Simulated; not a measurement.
# Si(111) with OH on 50 % of the top atoms and H on the rest: bands and core levels, part 2 of 2

Aim: core-level components, unfolded bands and work function of Si(111) with OH on 50 % of the top atoms and H on the rest.

DFT, PBE, plane-wave PAW, scalar-relativistic; PAW set soft_1 (the session's first sound run).

So far, gap on the k-mesh (eV): step 2 (relaxation) 1.06.

## 3. Layer-resolved bands, DOS and potential (continued)

The intensity has structure finer than the step of the table below, so its rows give means over 1 eV, whole bins alone (the curve runs from -22.5 to 1.45 eV). Peaks (eV: height): O K -8.0: 27.6, -4.3: 100.0; O K, E along x -8.0: 37.7, -4.5: 78.5; O K, E along y -4.0: 179; O K, E along z -9.3: 53.7, -4.5: 82.9; Si K-beta -1.9: 99.9.

Shapes are the site's partial DOS without matrix elements, which overweights lines from ligand s bands. The intensity by emission energy less the core level's binding energy, zero at the valence-band maximum; means over each step; 7 of 9 lines; values in % of the unpolarised maximum:

| emission energy less the core level's binding energy (eV) | O K | O K, E along x | O K, E along y | O K, E along z | Si K-beta | Si K-beta, E along x | Si K-beta, E along y |
| --- | --- | --- | --- | --- | --- | --- | --- |
| -21 | 1.14 | 2.92 | 0.199 | 0.291 | 0.794 | 0.248 | 0.242 |
| -20 | 1.03 | 2.61 | 0.192 | 0.296 | 0.770 | 0.274 | 0.268 |
| -19 | 0.363 | 0.758 | 0.111 | 0.221 | 0.434 | 0.281 | 0.279 |
| -18 | 0.250 | 0.405 | 0.105 | 0.241 | 0.379 | 0.321 | 0.319 |
| -17 | 0.246 | 0.331 | 0.115 | 0.293 | 0.409 | 0.383 | 0.381 |
| -16 | 0.282 | 0.338 | 0.132 | 0.375 | 0.481 | 0.471 | 0.468 |
| -15 | 0.352 | 0.393 | 0.156 | 0.506 | 0.601 | 0.602 | 0.599 |
| -14 | 0.476 | 0.505 | 0.190 | 0.733 | 0.802 | 0.817 | 0.811 |
| -13 | 0.719 | 0.724 | 0.238 | 1.19 | 1.20 | 1.24 | 1.23 |
| -12 | 1.39 | 1.27 | 0.317 | 2.58 | 2.36 | 2.46 | 2.43 |
| -11 | 4.31 | 3.43 | 0.498 | 9.01 | 6.13 | 6.53 | 6.45 |
| -10 | 14.9 | 12.4 | 1.00 | 31.4 | 11.9 | 13.0 | 12.8 |
| -9 | 25.1 | 24.4 | 1.74 | 49.3 | 15.1 | 16.7 | 16.2 |
| -8 | 24.0 | 31.9 | 2.39 | 37.6 | 15.1 | 15.6 | 15.2 |
| -7 | 14.5 | 26.4 | 3.99 | 13.2 | 23.4 | 22.6 | 22.8 |
| -6 | 19.2 | 38.0 | 8.02 | 11.5 | 28.4 | 26.9 | 27.1 |
| -5 | 48.7 | 65.7 | 34.9 | 45.4 | 30.1 | 27.6 | 28.5 |
| -4 | 85.9 | 52.5 | 150 | 54.9 | 62.5 | 56.3 | 60.0 |
| -3 | 35.9 | 19.0 | 73.8 | 15.0 | 85.6 | 85.3 | 83.6 |
| -2 | 20.2 | 11.5 | 41.6 | 7.55 | 97.8 | 101 | 98.7 |
| -1 | 9.47 | 5.11 | 20.0 | 3.34 | 59.5 | 66.1 | 66.2 |
| 0 | 1.96 | 1.45 | 3.62 | 0.813 | 18.1 | 23.2 | 23.6 |

Shapes are the site's partial DOS without matrix elements, which overweights lines from ligand s bands. Emission peaks, by row:

| line | energy (eV) | height (%) |
| --- | --- | --- |
| O K | -9.227 | 26.53 |
| O K | -7.927 | 27.7 |
| O K | -4.227 | 100 |
| O K | -1.677 | 21.39 |
| O K, E along x | -20.58 | 4.225 |
| O K, E along x | -7.927 | 38 |
| O K, E along x | -7.127 | 27.77 |
| O K, E along x | -5.127 | 70.58 |
| O K, E along x | -4.427 | 78.97 |
| O K, E along x | -2.977 | 21.25 |
| O K, E along x | -1.727 | 12.07 |
| O K, E along y | -3.927 | 179.5 |
| O K, E along y | -1.627 | 44.61 |
| O K, E along z | -9.227 | 53.76 |
| O K, E along z | -7.977 | 42.72 |
| O K, E along z | -4.427 | 83.21 |
| O K, E along z | -1.727 | 8.051 |
| Si K-beta | -6.427 | 31.07 |
| Si K-beta | -1.827 | 100 |
| Si K-beta, E along x | -9.227 | 17.05 |
| Si K-beta, E along x | -6.427 | 28.71 |
| Si K-beta, E along x | -2.227 | 106.1 |
| Si K-beta, E along y | -9.227 | 16.78 |
| Si K-beta, E along y | -6.477 | 29.4 |
| Si K-beta, E along y | -2.227 | 103.7 |
| Si K-beta, E along z | -6.377 | 35.28 |
| Si K-beta, E along z | -3.827 | 79.74 |
| Si K-beta, E along z | -2.827 | 98.66 |
| Si K-beta, E along z | -1.727 | 103.3 |
| Si L2,3 | -9.377 | 100 |
| Si L2,3 | -6.577 | 75.51 |
| Si L2,3 | -4.427 | 19.57 |
| Si L2,3 | -3.677 | 24.97 |
| Si L2,3 | -2.827 | 15.61 |
| Si L2,3 | -2.277 | 14.06 |
| Si L2,3 | -1.727 | 12.81 |

Recipe: projected DOS times atomic cross section and asymmetry factor (unpolarised light, 45° from the beam), occupied states only, Fermi edge at 20 K, a Lorentzian width of 0.05 eV growing by 0.05 eV per eV of binding energy, and a resolution of 0.15 eV. Each atom is damped by exp[−depth/(λ cos θ)], θ = 0° from the normal, λ from the universal curve. Curves are cut 10 eV under the photon energy, above any shell that the free atom's threshold puts out of reach, or at the lower edge of the window: 11.2 eV at 21.2 eV, 22.5 eV at 100 eV, 22.5 eV at 1486.7 eV and 22.5 eV at 9251.7 eV. Matrix elements of the solid and inelastic losses aren't modelled, nor non-dipole terms, which matter above 3 keV.

How the area divides among the shells (%):

| shell | 21.2 eV | 100 eV | 1486.7 eV | 9251.7 eV |
| --- | --- | --- | --- | --- |
| O 2s | 0.0 | 12.3 | 14.6 | 10.3 |
| O 2p | 65.5 | 45.2 | 3.8 | 0.5 |
| H 1s | 16.4 | 1.1 | 0.1 | 0.0 |
| Si 3s | 4.2 | 12.7 | 56.7 | 81.9 |
| Si 3p | 13.9 | 28.8 | 24.8 | 7.3 |

Cross sections used, in Mb an electron:

| shell | 21.2 eV | 100 eV | 1486.7 eV | 9251.7 eV |
| --- | --- | --- | --- | --- |
| O 2s | - | 0.26 | 9.4e-4 | 4.8e-6 |
| O 2p | 2.7 | 0.29 | 6.3e-5 | 5.3e-8 |
| H 1s | 1.9 | 0.019 | 3.0e-6 | 6.0e-9 |
| Si 3s | 0.13 | 0.076 | 5.3e-4 | 4.8e-6 |
| Si 3p | 0.15 | 0.070 | 8.8e-5 | 1.4e-7 |

Regions along c: top from 15.2 to 21.7 Å, middle from 9.8 to 14.9 Å, bottom from 3.0 to 9.5 Å.

States with weight above 0.08 nearest the zero at K of the zone, within the window kept, -7.4 to 4.9 eV (levels that the program groups as degenerate share a row):

| E (eV) | weight, total | weight, top | weight, middle | weight, bottom |
| --- | --- | --- | --- | --- |
| -2.78 | 0.13 | 0.07 | 0.04 | 0.01 |
| -2.42 | 0.16 | 0.04 | 0.10 | 0.02 |
| -2.30 | 0.96 | 0.09 | 0.59 | 0.24 |
| -2.19 | 0.66 | 0.16 | 0.43 | 0.06 |
| -1.78 | 0.18 | 0.09 | 0.08 | 0.01 |
| 2.13 | 0.79 | 0.13 | 0.55 | 0.09 |
| 2.53 | 0.56 | 0.07 | 0.32 | 0.14 |
| 2.58 | 0.55 | 0.10 | 0.30 | 0.12 |
| 2.64 | 0.66 | 0.08 | 0.36 | 0.19 |
| 2.76 | 0.39 | 0.06 | 0.21 | 0.10 |

States with weight above 0.08 nearest the zero at Γ of the zone, within the window kept, -7.4 to 4.9 eV (levels that the program groups as degenerate share a row):

| E (eV) | weight, total | weight, top | weight, middle | weight, bottom |
| --- | --- | --- | --- | --- |
| -1.96 | 0.10 | 0.04 | 0.03 | 0.02 |
| -1.39 | 0.90 | 0.14 | 0.52 | 0.21 |
| -0.90 | 1.00 | 0.06 | 0.71 | 0.17 |
| -0.89 | 0.99 | 0.05 | 0.71 | 0.19 |
| -0.46 | 0.99 | 0.20 | 0.26 | 0.43 |
| -0.43 | 0.98 | 0.18 | 0.26 | 0.45 |
| -0.02 | 0.99 | 0.20 | 0.49 | 0.23 |
| 0.00 | 0.98 | 0.21 | 0.48 | 0.20 |
| 1.54 | 0.39 | 0.18 | 0.17 | 0.02 |
| 1.79 | 0.70 | 0.08 | 0.45 | 0.14 |

States with weight above 0.08 nearest the zero at M of the zone, within the window kept, -7.4 to 4.9 eV (levels that the program groups as degenerate share a row):

| E (eV) | weight, total | weight, top | weight, middle | weight, bottom |
| --- | --- | --- | --- | --- |
| -1.85 | 0.50 | 0.10 | 0.23 | 0.14 |
| -1.76 | 0.44 | 0.07 | 0.15 | 0.19 |
| -1.33 | 0.57 | 0.11 | 0.29 | 0.14 |
| -1.17 | 0.44 | 0.14 | 0.21 | 0.05 |
| 1.06 | 0.62 | 0.06 | 0.43 | 0.10 |
| 1.07 | 0.38 | 0.04 | 0.25 | 0.07 |
| 1.60 | 0.52 | 0.09 | 0.30 | 0.11 |
| 1.70 | 0.51 | 0.11 | 0.17 | 0.17 |
| 1.73 | 0.52 | 0.11 | 0.12 | 0.23 |
| 1.78 | 0.44 | 0.07 | 0.22 | 0.14 |

The largest force component on a free atom is 0.009 eV/Å, so the atoms are at rest for these settings too.

## 4. Z+1 stand-in on atom 7

System of this step: Si23PH8O2. The cell holds 34 atoms: 8 H, 2 O, 1 P and 23 Si. Cell: a = 7.679 Å, b = 7.679 Å, c = 24.634 Å, α = 90.0°, β = 90.0°, γ = 60.0°. It derives from Si. Regions: ad, 6 atoms (2 O and 4 H); L1, 4 atoms (1 P and 3 Si); L2, 4 atoms (4 Si); L3, 4 atoms (4 Si); mid, 4 atoms (4 Si); rest, 12 atoms (8 Si and 4 H). Vacuum lies along c.

An atom with a screened core hole acts much like the next element, so total energies with that element on different sites give core-level shifts.

The input, input.yaml:

```yaml
crystal:
  lattice:
    - [7.6791796437, 0.0, 0.0]
    - [3.8395898218, 6.6503646517, 0.0]
    - [0.0, 0.0, 24.6337769138]
  atoms:
    - { symbol: H, position: [0.0832535334, 0.0162032359, 0.7191959049] }
    - { symbol: H, position: [0.5832535334, 0.0162032359, 0.7191959049] }
    - { symbol: O, position: [-0.0122167323, -0.008880276, 0.6998225819] }
    - { symbol: O, position: [0.4877832677, -0.008880276, 0.6998225819] }
    - { symbol: H, position: [0.0011693717, 0.4975008959, 0.6917635974] }
    - { symbol: H, position: [0.5011693717, 0.4975008959, 0.6917635974] }
    - { symbol: P, position: [-0.0004743796, -0.0025156572, 0.6315253116] }
    - { symbol: Si, position: [0.4995256204, -0.0025156572, 0.6315253116] }
[... 22 atom lines left out ...]
    - { symbol: H, position: [0.0, 0.0, 0.284162677] }
    - { symbol: H, position: [0.5, 0.0, 0.284162677] }
    - { symbol: H, position: [0.0, 0.5, 0.284162677] }
    - { symbol: H, position: [0.5, 0.5, 0.284162677] }
kpoints:
  mp_grid: { grid: [3, 3, 1] }
scf:
  occupations: { method: fermi_dirac, width: 0.02 }
  n_extra_bands: 26
hamiltonian:
  xc: pbe
  pseudopotentials: { kind: paw, paw: { folder: soft_1 } }
output:
  forces: true
  write_potential: true
  volumetric_format: []
efield:
  axis: 3
  dipole_correction: true
```

Launch:

```sh
dft run input.yaml --threads 4 --pin off --max-ram 11264MiB --backend cpu --events-out ev --progress --plain --runs-dir out
```

The job ended after 19 s (4 threads of Intel Xeon Platinum 8488C (Sapphire Rapids), shared host; peak memory 2.5 GiB; 74 s of CPU time).

This run has no spin polarisation although its electron count is odd.

Numbers from this step:

```
free energy             : -16640.0328 eV
energy at zero smearing : -16640.0230 eV
smearing term TS        : 0.01969 eV
Fermi energy            : 0.8636 eV
symmetry operations     : 1
```

## 5. Z+1 stand-in on atom 10

System of this step: Si23PH8O2. The cell holds 34 atoms: 8 H, 2 O, 23 Si and 1 P. Its edges and angles: a = 7.679 Å, b = 7.679 Å, c = 24.634 Å, α = 90.0°, β = 90.0°, γ = 60.0°. It derives from Si. Regions: ad, 6 atoms (2 O and 4 H); L1, 4 atoms (3 Si and 1 P); L2, 4 atoms (4 Si); L3, 4 atoms (4 Si); mid, 4 atoms (4 Si); rest, 12 atoms (8 Si and 4 H). Vacuum lies along c.

The same swap on atom 10.

input.yaml, as its differences from that of step 4:

```diff
@@ -12,6 +12,6 @@
     - { symbol: H, position: [0.5011693717, 0.4975008959, 0.6917635974] }
-    - { symbol: P, position: [-0.0004743796, -0.0025156572, 0.6315253116] }
+    - { symbol: Si, position: [-0.0004743796, -0.0025156572, 0.6315253116] }
     - { symbol: Si, position: [0.4995256204, -0.0025156572, 0.6315253116] }
     - { symbol: Si, position: [0.001280118, 0.4979178938, 0.6307074436] }
-    - { symbol: Si, position: [0.501280118, 0.4979178938, 0.6307074436] }
+    - { symbol: P, position: [0.501280118, 0.4979178938, 0.6307074436] }
     - { symbol: Si, position: [0.8346721638, 0.3311254016, 0.5993760863] }
```

It took 19 s on 4 threads; peak memory 2.4 GiB.

This step gave:

| Property | Result |
| --- | --- |
| free energy | -16640.7365 eV |
| energy at zero smearing | -16640.7245 eV |
| smearing term TS | 0.02386 eV |
| Fermi energy | 0.8795 eV |

## 6. Z+1 stand-in on atom 11

System of this step: Si23PH8O2. The cell holds 34 atoms: 8 H, 2 O, 23 Si and 1 P. Cell: a = 7.679 Å, b = 7.679 Å, c = 24.634 Å, α = 90.0°, β = 90.0°, γ = 60.0°. It derives from Si. Regions: ad, 6 atoms (2 O and 4 H); L1, 4 atoms (4 Si); L2, 4 atoms (1 P and 3 Si); L3, 4 atoms (4 Si); mid, 4 atoms (4 Si); rest, 12 atoms (8 Si and 4 H). Vacuum lies along c.

The same swap on atom 11.

input.yaml, as its differences from that of step 5:

```diff
@@ -15,4 +15,4 @@
     - { symbol: Si, position: [0.001280118, 0.4979178938, 0.6307074436] }
-    - { symbol: P, position: [0.501280118, 0.4979178938, 0.6307074436] }
-    - { symbol: Si, position: [0.8346721638, 0.3311254016, 0.5993760863] }
+    - { symbol: Si, position: [0.501280118, 0.4979178938, 0.6307074436] }
+    - { symbol: P, position: [0.8346721638, 0.3311254016, 0.5993760863] }
     - { symbol: Si, position: [0.3346721638, 0.3311254016, 0.5993760863] }
```

Wall time 19 s (4 threads); peak memory 2.5 GiB; 73 s of CPU time.

Numbers from this step:

```
free energy             : -16640.9616 eV
energy at zero smearing : -16640.9508 eV
smearing term TS        : 0.02158 eV
Fermi energy            : 0.8719 eV
```

## 7. Z+1 stand-in on atom 19

System of this step: Si23PH8O2. The cell holds 34 atoms: 8 H, 2 O, 23 Si and 1 P. Cell: a = 7.679 Å, b = 7.679 Å, c = 24.634 Å, α = 90.0°, β = 90.0°, γ = 60.0°. It derives from Si. Regions: ad, 6 atoms (2 O and 4 H); L1, 4 atoms (4 Si); L2, 4 atoms (4 Si); L3, 4 atoms (4 Si); mid, 4 atoms (1 P and 3 Si); rest, 12 atoms (8 Si and 4 H). Vacuum lies along c.

The same swap on atom 19.

input.yaml, as its differences from that of step 6:

```diff
@@ -16,3 +16,3 @@
     - { symbol: Si, position: [0.501280118, 0.4979178938, 0.6307074436] }
-    - { symbol: P, position: [0.8346721638, 0.3311254016, 0.5993760863] }
+    - { symbol: Si, position: [0.8346721638, 0.3311254016, 0.5993760863] }
     - { symbol: Si, position: [0.3346721638, 0.3311254016, 0.5993760863] }
@@ -24,3 +24,3 @@
     - { symbol: Si, position: [0.3331768149, 0.8338499343, 0.5034822151] }
-    - { symbol: Si, position: [0.1667138784, 0.1669041847, 0.4710231654] }
+    - { symbol: P, position: [0.1667138784, 0.1669041847, 0.4710231654] }
     - { symbol: Si, position: [0.6667138784, 0.1669041847, 0.4710231654] }
```

Wall time 20 s (4 threads); peak memory 2.5 GiB; 79 s of CPU time.

This step gave:

```
free energy             : -16640.9017 eV
energy at zero smearing : -16640.8900 eV
smearing term TS        : 0.02347 eV
Fermi energy            : 0.7791 eV
```

## 8. Shifts from the Z+1 runs

An atom with a screened core hole acts like the next element, so the difference of two such total energies is the shift between the two sites; positive is more bound. Shifts count from the last listed atom of each element.

| atom | region | replaced by | shell meant | free energy (eV) | shift (eV) |
| --- | --- | --- | --- | --- | --- |
| Si7 | layer 1 | P | 2p | -16640.033 | +0.87 |
| Si10 | layer 1 | P | 2p | -16640.736 | +0.17 |
| Si11 | layer 2 | P | 2p | -16640.962 | -0.06 |
| Si19 | middle | P | 2p | -16640.902 | +0.00 |

The stand-in's nearest image is 7.7 Å away. The method gives no absolute levels and the same shift for every shell of an atom.

## 9. Other settings: scf.mixing.preconditioner = "local_kerker"

This step: DFT, PBE, plane-wave PAW, scalar-relativistic; changed: scf.mixing.preconditioner = "local_kerker".

System of this step: Si12H4O. The cell holds 34 atoms: 8 H, 2 O and 24 Si. Its edges and angles: a = 7.679 Å, b = 7.679 Å, c = 24.634 Å, α = 90.0°, β = 90.0°, γ = 60.0°. It derives from Si. How the cell was made: terminated face; group: OH; share of top atoms: 0.5; rest: H; oxygen in back bonds: 0; lower face: H. Regions: ad, 6 atoms (2 O and 4 H); L1, 4 atoms (4 Si); L2, 4 atoms (4 Si); L3, 4 atoms (4 Si); mid, 4 atoms (4 Si); rest, 12 atoms (8 Si and 4 H). Vacuum lies along c.

Some settings are changed to see whether the read-outs move.

input.yaml, as its differences from that of step 7:

```diff
@@ -24,3 +24,3 @@
     - { symbol: Si, position: [0.3331768149, 0.8338499343, 0.5034822151] }
-    - { symbol: P, position: [0.1667138784, 0.1669041847, 0.4710231654] }
+    - { symbol: Si, position: [0.1667138784, 0.1669041847, 0.4710231654] }
     - { symbol: Si, position: [0.6667138784, 0.1669041847, 0.4710231654] }
@@ -44,3 +44,4 @@
   occupations: { method: fermi_dirac, width: 0.02 }
-  n_extra_bands: 26
+  n_extra_bands: 36
+  mixing: { preconditioner: local_kerker }
 hamiltonian:
@@ -52,2 +53,14 @@
   volumetric_format: []
+  dos:
+    projected:
+      site_lists:
+        adsorbate: [2, 0, 3, 1, 4, 5]
+        layer_1: [6, 7, 8, 9]
+        layer_2: [10, 11, 12, 13]
+        layer_3: [14, 15, 16, 17]
+        middle: [18, 19, 20, 21]
+        other_layers: [22, 23, 24, 25, 26, 27, 28, 29, 30, 31, 32, 33]
+    de: 0.05
+    e_range: [-30, 12]
+    method: { smearing: { sigma: 0.12, scheme: gaussian } }
 efield:
```

Run time: 22 s. Hardware: 4 threads; peak memory 2.6 GiB.

Numbers from this step:

```
free energy         : -16521.4410 eV
Fermi energy        : 0.2888 eV
symmetry operations : 2
```

This run's widths, added to any smearing of the DOS itself: Gaussian 0.15 eV, Lorentzian 0.1 eV plus 0.08 an eV of depth. Table of intensity by binding energy, zero at the valence-band maximum; values in % of the maximum within 13 eV:

| binding energy (eV) | 21.2 eV | 40.8 eV | 1486.7 eV | 5950 eV | 9251.7 eV |
| --- | --- | --- | --- | --- | --- |
| 0 | 3.19 | 2.96 | 5.47 | 2.29 | 1.94 |
| 2 | 28.7 | 25.4 | 44.7 | 21.1 | 18.4 |
| 4 | 99.8 | 96.0 | 49.8 | 30.1 | 28.0 |
| 6 | 28.5 | 24.7 | 67.1 | 61.2 | 60.5 |
| 8 | 32.1 | 30.4 | 65.0 | 62.7 | 62.5 |
| 10 | 20.5 | 20.1 | 83.6 | 83.8 | 83.8 |
| 12 | - | 2.79 | 15.6 | 15.6 | 15.6 |
| 14 | - | 1.02 | 3.95 | 3.56 | 3.49 |
| 16 | - | 0.860 | 3.18 | 2.40 | 2.26 |
| 18 | - | 1.55 | 6.03 | 3.78 | 3.39 |
| 20 | - | 8.84 | 35.8 | 20.7 | 18.0 |
| 22 | - | 3.42 | 13.8 | 8.02 | 7.01 |

Spectra as before, but with a recipe of its own (widths, and in some runs the light), which changes peak heights and what is resolved: Gaussian 0.15 eV, Lorentzian 0.1 eV plus 0.08 times the binding energy, linear light, analyser at 30°, emission 45° from the normal, Fermi edge at 77 K; some photon energies differ too.

The two runs compared:

| quantity | this run | base run | difference |
| --- | --- | --- | --- |
| ionisation potential, upper face (eV) | 4.5223 | 4.5225 | -2.0e-4 |
| upper vacuum level less the lowest empty level (Kohn–Sham affinity) (eV) | 3.4666 | 3.4667 | -1.0e-4 |
| gap on the k-mesh (eV) | 1.0558 | 1.0557 | 1.6e-5 |

The ionisation potential, upper vacuum level less the lowest empty level (Kohn–Sham affinity) and gap on the k-mesh move by 0.00 eV at most against the base run, and the converged energy is the same to the last digits.

## 10. Results

- ionisation potential: 4.52 eV (upper face; lower face 4.62 eV)
- electron affinity (Kohn–Sham): 3.47 eV (slab's lowest empty level against the upper vacuum)
- Si core shifts among the listed atoms, from the last listed one: -0.06 to +0.87 eV

**Reading.** The valence top of Si(111) with OH on 50 % of the top atoms and H on the rest lies 4.52 eV (upper face; lower face 4.62 eV) below the vacuum and the lowest empty level 3.47 eV below the vacuum of the upper face. Only the strongest levels a point were stored, too few to count surface states. The upper face's value lies 0.09 eV below that of the hydrogen-covered lower face; the difference is the dipole step of the groups. Core shifts by the Z+1 route: Si -0.06 to +0.87 eV. Among the sites run, the most bound Si 2p level is that of Si7 (layer 1), bonded to 3 Si and 1 O; the least bound, 0.93 eV shallower, that of Si11 (layer 2), bonded to 4 Si. That is the order that electronegative neighbours give as a rule, though screening of the hole enters too. With the next element in place the extra electron enters the lowest empty band of the cell, and its attraction to the stand-in enters the order. At 21.2 eV the valence spectrum has its highest listed peaks within 10.8 eV at 1.7 eV (mixed, O 2p leading), 2.9 eV (O 2p), 3.9 eV (O 2p), 4.3 eV (O 2p) and 5.1 eV (O 2p). At 1486.7 eV the valence spectrum has its highest listed peaks within 13 eV at 1.7 eV (Si 3p), 2.3 eV (Si 3p), 2.9 eV (Si 3p), 6.6 eV (Si 3s) and 9.3 eV (Si 3s). The shell named is the one with most of the intensity, cross sections included, not always the one with most states there. In the main run, from 1486.7 eV towards hard X-rays the Si 3s share grows by 25 points, as its cross section falls more slowly with photon energy than those of the shells it gains on. The spectra rest on a 3×3×1 mesh, so closely spaced maxima can be ripples of the mesh. The slab's own atoms span 7.1 Å, so bulk bands appear as a few quantum-well levels, and states of the two faces can mix. The affinity uses the Kohn–Sham gap, which is too small, so the true affinity is lower and the true ionisation potential usually higher.

[Logs are printed without paths, hosts, clocks, repeated set-up lines and the standing remarks that a program may print on its own settings, such as how far it seeks lower states.]

[Hosts, paths, dates, database ids (printed as entryN), source tags and the programs' standing remarks are cut or masked in the printed files.]

[Maps of the electrostatic potential energy from the program leave out the sawtooth potential of an applied field or a dipole correction, so their vacuum need not be flat; work functions include it.]
